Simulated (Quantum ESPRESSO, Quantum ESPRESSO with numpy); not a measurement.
```
! title: LuInN2 (invented, started as alpha-NaFeO2): band edges, effective masses and transport
! method: DFT PBE, scalar-relativistic, plane waves, SSSP efficiency pseudopotentials
! program: Quantum ESPRESSO 7.5 and Quantum ESPRESSO with numpy post-processing
! settings of one run: cutoff 60 Ry, 9×9×9 k-mesh, fixed occupations, SCF threshold 1.00e-11 Ry
! cost: 8 runs, 18 min in all on 4 MPI ranks of Intel Xeon 6975P-C (Granite Rapids), shared host (the runs of this entry)
! notes: The structure was built from a prototype and need not be the compound’s stable phase. Semilocal functionals usually give gaps that are too small, and light masses that are too light along with them. Spin–orbit coupling is left out, which can shift and split bands of the heavier elements. The structure was built on a prototype and is not known to exist; its stability against other structures was not tested.
! gap: 1.201 eV, indirect
! valence-band maximum: T
! conduction-band minimum: Γ
! electron masses (mₑ): 0.122, 0.145, 0.145
! hole masses along [100], from the top branch down (mₑ): 0.667, 0.189
! hole masses along [001], from the top branch down (mₑ): 1.71, 1.71
! Seebeck coefficient at 300 K, p-type 1e19 cm⁻³ (x, y, z): 456, 456, 437 µV/K
CELL_PARAMETERS angstrom
1.69330 0.97763 5.36070
-1.69330 0.97763 5.36070
0.00000 -1.95526 5.36070
ATOMIC_POSITIONS crystal
In 0.00000 0.00000 0.00000
Lu 0.50000 0.50000 0.50000
N 0.24874 0.24874 0.24874
N 0.75126 0.75126 0.75126
```

[Launcher and loader lines and one remark on files are left out of these logs.]

[Logs are printed without paths, hosts, clocks, repeated set-up lines and the standing remarks that a program may print on its own settings, such as how far it seeks lower states.]

[Hosts, paths, dates, database ids (printed as entryN), source tags and the programs' standing remarks are cut or masked in the printed files.]
